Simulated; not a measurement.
# W2CO2 monolayer: phonon inputs changed

Aim: a phonon run on W2CO2 monolayer at the usual settings, then tests of other inputs against it.

Calculated with an electronic-structure code; DFT PBE, scalar-relativistic, plane waves, PAW; PAW set soft_1.

## 1. Set-up

The cell holds 5 atoms: 1 C, 2 W and 2 O. Its edges and angles: a = 3.112 Å, b = 3.112 Å, c = 32.600 Å, α = 90.0°, β = 90.0°, γ = 120.0°. Vacuum lies along c.

Structure file:

```cif
data_structure
_symmetry_space_group_name_H-M 'P 1'
_symmetry_Int_Tables_number 1
_cell_length_a 3.1121
_cell_length_b 3.1121
_cell_length_c 32.6000
_cell_angle_alpha 90.000
_cell_angle_beta 90.000
_cell_angle_gamma 120.000
_cell_volume 273.43
loop_
_atom_site_label
_atom_site_type_symbol
_atom_site_fract_x
_atom_site_fract_y
_atom_site_fract_z
_atom_site_occupancy
C1 C 0.00000 0.00000 0.30675 1
W2 W 0.33333 0.66667 0.34064 1
W3 W 0.66667 0.33333 0.27286 1
O4 O 0.66667 0.33333 0.37544 1
O5 O 0.33333 0.66667 0.23806 1
```

## 2. Zone-centre response

The cell comes from relaxations at this level that are not shown. The zone centre comes first: it holds the modes that light can see, as far as symmetry allows. No field response is asked, since the mesh shows no gap.

The input, input.yaml:

```yaml
crystal:
  lattice:
    - [3.1120564748, 0.0, 0.0]
    - [-1.5560282374, 2.6951199652, 0.0]
    - [0.0, 0.0, 32.6]
  atoms:
    - { symbol: C, position: [0.0, 0.0, 0.3067484663] }
    - { symbol: W, position: [0.3333333333, 0.6666666667, 0.3406406811] }
    - { symbol: W, position: [0.6666666667, 0.3333333333, 0.2728562514] }
    - { symbol: O, position: [0.6666666667, 0.3333333333, 0.3754383219] }
    - { symbol: O, position: [0.3333333333, 0.6666666667, 0.2380586107] }
  periodic: [true, true, false]
kpoints:
  mp_grid: { grid: [18, 18, 1] }
hamiltonian:
  xc: pbe
  pseudopotentials: { kind: paw, paw: { folder: soft_1 } }
scf:
  occupations: { method: methfessel_paxton, width: 0.2 }
output:
  eigenvalues: true
phonons:
  method: dfpt
```

The run is started by

```
> dft run input.yaml --threads 4 --pin off --max-ram 16384MiB --backend cpu --events-out ev --progress --plain --runs-dir out
```

Numbers of over 12 decimals in the logs are rounded to 6 here.

Log:

```text
Warning: crystal.symmetry: narrowed to the stabiliser of the run's FFT grids — unitary ops 12 → 6. A phonons.method: dfpt run fills in the rows of the dynamical matrix that it does not solve by its symmetry operations, which is exact only for operations that map its FFT grids onto themselves: filled in by any other, the frequencies could depend on the order in which like atoms are typed, or, by more than the grids' own error, on where the crystal sits among the grids' points. Excluded: 6 operations. The run can therefore solve more perturbations, solve them on more k-points, or both, and cost more. [rest of the remark cut]
Engine: dft, aarch64-unknown-linux-gnu
Pseudopotentials: kind: paw
Pseudopotential: C, paw, valence charge 4, recommended cutoff 420 eV (normal), soft_1/C.paw
Pseudopotential: W, paw, valence charge 14, recommended cutoff 420 eV (normal), soft_1/W.paw
Pseudopotential: O, paw, valence charge 6, recommended cutoff 420 eV (normal), soft_1/O.paw
Functional definition: PBE
  parameter kappa = 0.804
  parameter beta = 0.066725
  exchange = pbe_x(kappa = kappa, mu = beta*pi^2/3)
  correlation = pbe_c(beta = beta)
Crystal: 5 atoms, lattice volume = 273.428 Å³
Basis set: ecut = 420 eV, 5317 PW (Γ), exchange–correlation on 48×48×450 points (8 copies of the dense FFT grid, shifted against one another)
Bands: 27, of which v1, the nominal top of the filled ones, is band 22 counted from 1 (21 counted from 0)
Symmetry: 12 space group operations
k-points: 91 of 324 (irreducible under 2 space group operations, time reversal used)
Non-local potential: C, projectors of the file, l = 0: 2, l = 1: 2, l = 2: 1
Non-local potential: W, projectors of the file, l = 0: 3, l = 1: 2, l = 2: 2, l = 3: 1
Non-local potential: O, projectors of the file, l = 0: 2, l = 1: 2, l = 2: 1
PAW form: soft (Blöchl's): semilocal exchange-correlation on the pseudo side does not see the compensation charge
PAW one-centre angular grid: C, 110 points (default); XC on 64 Gauss nodes
PAW one-centre angular grid: W, 590 points (default); XC on 64 Gauss nodes
PAW one-centre angular grid: O, 110 points (default); XC on 64 Gauss nodes
Initial density: superposition of atomic densities (neutral atoms: chi_scale 0, normalization atom)
Initial wavefunctions: pseudopotential atomic-orbital guess
Functional: x = pbe(κ = 0.804, μ = 0.219515), c = pbe(β = 0.066725)
SCF iter   1: F=—  HF=-22162.522468 eV  |F-HF|=—  |Δ(HF+E_count)|=         —  Δρ=7.99e-2  dr2=2.13e1  ethr=3.10e-3  ⟨swp⟩=13.0  Hψ=19055  notcnv=0
preconditioner: auto → LDOS  [metal: Δε(μ)=0.061 eV  Ē_g=11.010 eV  σ=0.200 eV  W_gap=0.25  n_scr=20 (ndim 8)  ℏωp=11.9 eV  f_vac=0.769  D(μ)=1.36/eV (n_scr^D=8)  β→1.0]
SCF iter   2: F=—  HF=-22161.257362 eV  |F-HF|=—  |Δ(HF+E_count)|=    1.27e0  S|Δr|=    0.00e0  Δρ=9.28e-2  dr2=2.20e1  ethr=3.10e-3  ⟨swp⟩=5.7  Hψ=9987  notcnv=0  defer=28
SCF iter   3: F=—  HF=-22157.044777 eV  |F-HF|=—  |Δ(HF+E_count)|=    4.21e0  S|Δr|=    0.00e0  Δρ=9.27e-3  dr2=2.81e-1  ethr=3.10e-3  ⟨swp⟩=5.2  Hψ=8683  notcnv=0
SCF iter   4: F=—  HF=-22156.992217 eV  |F-HF|=—  |Δ(HF+E_count)|=   5.26e-2  S|Δr|=    0.00e0  Δρ=1.36e-3  dr2=9.01e-3  ethr=6.39e-4  ⟨swp⟩=3.6  Hψ=6318  notcnv=0
SCF iter   5: F=—  HF=-22156.992214 eV  |F-HF|=—  |Δ(HF+E_count)|=   2.80e-6  S|Δr|=    0.00e0  Δρ=6.63e-4  dr2=1.27e-3  ethr=2.05e-5  ⟨swp⟩=3.5  Hψ=5659  notcnv=0
SCF iter   6: F=—  HF=-22156.992064 eV  |F-HF|=—  |Δ(HF+E_count)|=   1.50e-4  S|Δr|=    0.00e0  Δρ=1.61e-4  dr2=1.07e-4  ethr=2.88e-6  ⟨swp⟩=3.7  Hψ=5730  notcnv=0
SCF iter   7: F=—  HF=-22156.992071 eV  |F-HF|=—  |Δ(HF+E_count)|=   6.48e-6  S|Δr|=    0.00e0  Δρ=2.64e-5  dr2=1.74e-6  ethr=2.43e-7  ⟨swp⟩=3.4  Hψ=4891  notcnv=0
SCF iter   8: F=—  HF=-22156.991902 eV  |F-HF|=—  |Δ(HF+E_count)|=   1.69e-4  S|Δr|=    0.00e0  Δρ=5.78e-6  dr2=8.33e-8  ethr=3.95e-9  ⟨swp⟩=3.7  Hψ=6332  notcnv=0
SCF iter   9: F=—  HF=-22156.991902 eV  |F-HF|=—  |Δ(HF+E_count)|=   1.08e-7  S|Δr|=    0.00e0  Δρ=1.12e-6  dr2=2.93e-9  ethr=1.89e-10  ⟨swp⟩=3.8  Hψ=5875  notcnv=0
SCF iter  10: F=—  HF=-22156.991902 eV  |F-HF|=—  |Δ(HF+E_count)|=   2.34e-8  S|Δr|=    0.00e0  Δρ=2.36e-7  dr2=1.90e-10  ethr=6.66e-12  ⟨swp⟩=3.6  Hψ=6066  notcnv=0
SCF iter  11: F=-22156.991902 eV  HF=-22156.991902 eV  |F-HF|=2.18e-11  |Δ(HF+E_count)|=  3.64e-10  S|Δr|=    0.00e0  Δρ=2.74e-8  dr2=1.57e-12  ethr=1.00e-12  ⟨swp⟩=14.1  Hψ=25872  notcnv=0
SCF 1 converged in 11 iterations: F = -22156.991902 eV  dr2 = 1.57e-12
  greatest PAW one-centre occupation: 0.999 electrons in one spin orbital (limit 2), on the W atom at site 2 (counted from 0), in its partial waves of l = 0
DFPT response loops at Γ: preconditioner auto → none (partly filled bands, converged f_vac=0.778); β = 0.50; Broyden in place of MSR1
SCF converged after 11 iterations
Stability not checked: this state was not tested for a lower state beside it, because cold or Methfessel-Paxton smearing, or corrected tetrahedra, fill the levels in a way that the test cannot read (fill_not_monotonic; see scf.lower_state_search)
Free energy (F): -22156.991902 eV
Harris-Foulkes:  -22156.991902 eV  (|F-HF|=2.18e-11)
Internal energy: -22156.991851 eV  (E = F + TS)
E sigma→0 (E₀):  -22156.991889 eV
Entropy (-TS):   -0.000051 eV (-0.010 meV/atom)
Fermi energy:    -5.872750 eV
Step filling:    the computed levels leave a gap of 0.0398 eV = 0.2 smearing widths at the electron count; against every level under it full and every level over it empty, smearing changes F+E_penalty+E_count by -0.103 meV and its σ→0 estimate by -0.090 meV
--- Per-component energies (eV) ---
  E_band       = -1253.663586
  E_kinetic    = 1265.851742
  E_local      = -135185.923952  (includes V_loc(G=0)·N_el)
  E_nonlocal   = 76.989416
  E_hartree    = 66854.130625
  E_xc         = -725.072551
  E_vxc        = -702.737618  (∫ρ·V_xc dr)
  E_paw        = -17579.166763  (= ΣΔE_a)
  E_vpaw       = -416.106005  (= ΣTr[D̂ρ^β])
  E_aug_tail   = 0.001765  (compensation charges beyond the density's cutoff)
  E_ewald      = 63136.197868
  E_smearing   = -0.000051  (= −TS)
  E_closure    = -0.000000  (closes the sum)
  Σ components = -22156.991902   (vs F -22156.991902, Δ=0.00e0)
--- Band table (eV; the first three rows and the last of 91) ---
  k-point 0: bands = [... 18 lower, -8.6872, -8.6872, -8.4310, -8.4310, -6.6435, -5.1659, -5.1659, -4.4194, ... 1 higher]
  k-point 1: bands = [... 18 lower, -9.0969, -8.7067, -8.1255, -8.0166, -6.6116, -5.1181, -5.1170, -4.3551, ... 1 higher]
  k-point 2: bands = [... 18 lower, -9.5532, -8.6365, -8.0217, -7.5429, -6.4423, -5.0051, -4.9593, -4.1630, ... 1 higher]
  k-point 90: bands = [... 18 lower, -10.4360, -9.8254, -7.3510, -6.5936, -5.2275, -4.1435, -3.9760, -3.5793, ... 1 higher]
--- Phonons (Γ-DFPT): 10 representative perturbations + reference, on 91 of 324 k-points (Σ response iterations 56) ---
  ASR residual: 5.552e-5 → 0.000e0 eV/Å²; symmetrization residual: 8.958e-6 eV/Å²
  The last average, over the group as it would stand without the narrowing to the FFT grids, took up to 1.295e-6 eV/Å² of the zone centre's force constants
  ASR residual per site (eV/Å²): 3.99e-5 5.55e-5 5.48e-5 1.76e-5 1.95e-5
  Γ frequencies (cm⁻¹): 0.00 0.00 0.00 122.88 122.88 218.28 315.82 315.82 341.98 341.98 516.83 535.58 639.50 777.51 777.51
  non-analytic LO–TO correction: not included (Born effective charges unavailable; polar crystals: no LO–TO splitting at Γ)
```

Elapsed: 4.6 min, on 4 threads of Arm Neoverse V1, shared host; peak memory 2.3 GiB; 18 min of CPU time.

Numbers from this step:

```yaml
gap_on_the_k_mesh: 0 eV
sum_rule_residual_before_enforcement: 5.55e-5 eV/Å²
point_group: -3m
area_per_atom: 1.677 Å²
highest_optical_mode_at_the_zone_centre_no_lo_to_term: 777.5 cm⁻¹
lowest_optical_zone_centre_mode: 122.9 cm⁻¹
```

Patterns of degenerate modes are one choice out of their space. The modes at Γ (shares of kinetic energy by element, %):

```tsv
mode	frequency (cm⁻¹)	symmetry	C %	W %	O %
1	0.0	acoustic	3	89	8
2	0.0	acoustic	3	89	8
3	0.0	acoustic	3	89	8
4	122.9	Eg	0	99	1
5	122.9	Eg	0	99	1
6	218.3	A1g	0	92	8
7	315.8	Eu	0	9	91
8	315.8	Eu	0	9	91
9	342.0	Eg	0	1	99
10	342.0	Eg	0	1	99
11	516.8	A2u	8	10	81
12	535.6	A1g	0	8	92
13	639.5	A2u	89	1	11
14	777.5	Eu	97	2	1
15	777.5	Eu	97	2	1
```

Displacements in mode 4 (122.9 cm⁻¹), the largest set to 1:
```
C1   0.00  0.00  0.00
W2   0.17  1.00  0.00
W3  -0.17 -1.00  0.00
O4   0.05  0.32  0.00
O5  -0.05 -0.32  0.00
```

Displacements in mode 7 (315.8 cm⁻¹), the largest set to 1:
```
C1   0.00  0.11  0.00
W2   0.00 -0.09  0.00
W3   0.00 -0.09  0.00
O4  -0.02  1.00  0.00
O5  -0.02  1.00  0.00
```

Before it was imposed, the acoustic sum rule was missed by 5.6e-5 eV/Å². Small misses are needed for a sound result but don't prove that mesh and cutoff are converged. The lowest optical mode is real, 123 cm⁻¹.

## 3. Response at finite wavevector

Stability and thermal properties need the whole zone. Linear response on a 4×4×1 q mesh gives force constants as far as a supercell of that size would.

input.yaml: that of step 2 with these lines changed.

```diff
@@ -13,3 +13,3 @@
 kpoints:
-  mp_grid: { grid: [18, 18, 1] }
+  mp_grid: { grid: [20, 20, 1] }
 hamiltonian:
@@ -23 +23,10 @@
   method: dfpt
+  qmesh: [4, 4, 1]
+  temperatures: { t_max: 1000, t_step: 50 }
+  qpath:
+    path:
+      - [0.0, 0.0, 0.0]
+      - [0.5, 0.0, 0.0]
+      - [0.33333333, 0.33333333, 0.0]
+      - [0.0, 0.0, 0.0]
+    npoints: 10
```

Log:

```text
[...]
Crystal: 5 atoms, lattice volume = 273.428 Å³
Basis set: ecut = 420 eV, 5317 PW (Γ), exchange–correlation on 48×48×450 points (8 copies of the dense FFT grid, shifted against one another)
Bands: 27, of which v1, the nominal top of the filled ones, is band 22 counted from 1 (21 counted from 0)
Symmetry: 12 space group operations
k-points: 44 of 400 (irreducible under 6 space group operations, time reversal used)
[...]
SCF iter   1: F=—  HF=-22162.524193 eV  |F-HF|=—  |Δ(HF+E_count)|=         —  Δρ=7.99e-2  dr2=2.13e1  ethr=3.10e-3  ⟨swp⟩=12.7  Hψ=9093  notcnv=0
[...]
SCF iter  12: F=-22156.991738 eV  HF=-22156.991738 eV  |F-HF|=6.55e-11  |Δ(HF+E_count)|=  3.49e-10  S|Δr|=    0.00e0  Δρ=2.25e-8  dr2=8.87e-13  ethr=1.00e-12  ⟨swp⟩=15.8  Hψ=10835  notcnv=0
SCF 1 converged in 12 iterations: F = -22156.991738 eV  dr2 = 8.87e-13
[...]
phonons: the bands overlap, so this run is a metal and interpolates without the dipole-dipole term. If the crystal is really an insulator or semiconductor, its LO-TO splitting is missing
NSCF: frozen V_eff on 44 k-points
[...]
DFPT response loops at q = (0, 0, 0) (fractional): preconditioner auto → none (partly filled bands, converged f_vac=0.778); β = 0.50; Broyden in place of MSR1
[...]
SCF converged after 12 iterations
[...]
Free energy (F): -22156.991738 eV
[...]
Internal energy: -22156.990636 eV  (E = F + TS)
E sigma→0 (E₀):  -22156.991462 eV
Entropy (-TS):   -0.001102 eV (-0.220 meV/atom)
Fermi energy:    -5.874255 eV
[...]
--- Band table (eV; the first three rows and the last of 44) ---
  k-point 0: bands = [... 18 lower, -8.6882, -8.6882, -8.4338, -8.4338, -6.6458, -5.1688, -5.1688, -4.4216, ... 1 higher]
  k-point 1: bands = [... 18 lower, -9.0497, -8.7182, -8.1541, -8.0686, -6.6215, -5.1303, -5.1286, -4.3695, ... 1 higher]
  k-point 2: bands = [... 18 lower, -9.4705, -8.6400, -8.0249, -7.6349, -6.4922, -5.0321, -5.0041, -4.2141, ... 1 higher]
  k-point 43: bands = [... 18 lower, -10.5567, -10.2493, -6.7750, -6.3542, -6.3468, -4.0509, -3.9970, -3.3346, ... 1 higher]
--- Phonons (Γ-DFPT): 10 representative perturbations + reference (Σ response iterations 54) ---
  ASR residual: 3.399e-5 → 0.000e0 eV/Å²; symmetrization residual: 5.059e-6 eV/Å²
[...]
ASR residual per site (eV/Å²): 7.72e-6 1.09e-5 1.33e-5 3.40e-5 3.13e-5
[...]
--- Phonons (arbitrary-q DFPT): 4 irreducible q on the 4×4×1 mesh ---
  q = [0.0000, 0.0000, 0.0000] (star 1, of the zone-centre solve; hermiticity 3.15e-7, symmetrization 4.74e-13, taken by the last average 1.07e-7): -0.00 -0.00 0.00 129.29 129.29 218.63 315.61 315.61 348.66 348.66 517.05 534.32 637.04 777.78 777.78
  q = [0.0000, 0.2500, 0.0000] (star 6, 15 solved perturbations on 210 of 400 k-point pairs; hermiticity 3.05e-7, symmetrization 9.08e-11, taken by the last average 2.01e-7): -52.33 -48.88 67.58 105.40 116.61 186.25 317.45 329.58 353.83 387.78 485.84 504.69 645.89 778.84 782.13
[...]
q = [0.2500, 0.2500, 0.0000] (star 6, 10 solved perturbations in 3050 linear systems a pass and spin channel, the states on 400 of 400 k-point pairs; hermiticity 1.76e-7, symmetrization 6.34e-11, taken by the last average 3.23e-7): -127.78 -46.65 64.11 114.30 138.54 200.04 319.75 364.03 375.47 382.23 468.78 473.78 639.88 767.04 787.84
  sum rule: each row above includes the acoustic sum rule's correction from the zone centre's row sums; it moved no ω² by more than (0.76 cm⁻¹)²
  mesh force constants: q→R imaginary residual 5.79e-18; ASR residual 3.399e-5 → 0.000e0 eV/Å²; symmetrization residual 2.842e-14 eV/Å²
  interpolated dispersion: 31 rows × 15 modes
  density of states and harmonic sums: on the 24×24×1 q-mesh, interpolated from the force constants of a 4×4×1 supercell (no non-analytic term)
  largest difference from the sums on the solved wave vectors: F 1.05e-1 eV, S 1.34e-4 and C_V 2.93e-5 eV/K
  zero-point energy: 0.315590 eV/cell   skipped modes (ω ≤ 0): 107, of them read as no rigid motion or as one in doubt: 104 (1.719e0 modes/cell left out, lowest -127.78 cm⁻¹)   left out of the sums: 1.15e-1 of the cell's modes: C_V's classical limit lies that fraction below 3 k_B per atom; for a crystal, a wire or a layer, F and S can be off by more, and a phonons.interpolated_qmesh denser along its periods is the remedy for the sampling
```

Run time: 39 min. Hardware: 4 threads; peak memory 5.5 GiB; 2.5 h of CPU time.

This step gave:

| Quantity | Value |
| --- | --- |
| sum-rule residual before enforcement | 3.40e-5 eV/Å² |
| lowest frequency on the path | -128.4 cm⁻¹ |
| highest frequency on the path or at a solved wavevector | 788.4 cm⁻¹ |
| highest optical mode at the zone centre (no LO-TO term) | 777.8 cm⁻¹ |
| lowest optical zone-centre mode | 129.3 cm⁻¹ |
| lowest mode on the q mesh (acoustic modes at Γ apart) | -127.8 cm⁻¹ |

Frequencies (cm⁻¹) solved at each irreducible wavevector; negative means imaginary. Frequencies by wavevector, by row:

```tsv
q in reciprocal lattice units	star	mode 1	mode 2	mode 3	mode 4	mode 13	mode 14	mode 15
0 0 0	1	0	0	0	129.3	637	777.8	777.8
0 0.25 0	6	-52.3	-48.9	67.6	105.4	645.9	778.8	782.1
0 -0.5 0	3	-89.4	-84.8	90.5	119.4	647.8	763.1	770.8
0.25 0.25 0	6	-127.8	-46.6	64.1	114.3	639.9	767	787.8
```

Symmetry leaves 4 wavevectors to solve. The lowest mode among them, the acoustic zeros apart, lies at q = (0.25, 0.25, 0) and is imaginary, 127.8i cm⁻¹, so the energy falls along it.

[end of part 1 of 2]

[Logs are printed without paths, hosts, clocks, repeated set-up lines and the standing remarks that a program may print on its own settings, such as how far it seeks lower states.]

[Hosts, paths, dates, database ids (printed as entryN), source tags and the programs' standing remarks are cut or masked in the printed files.]
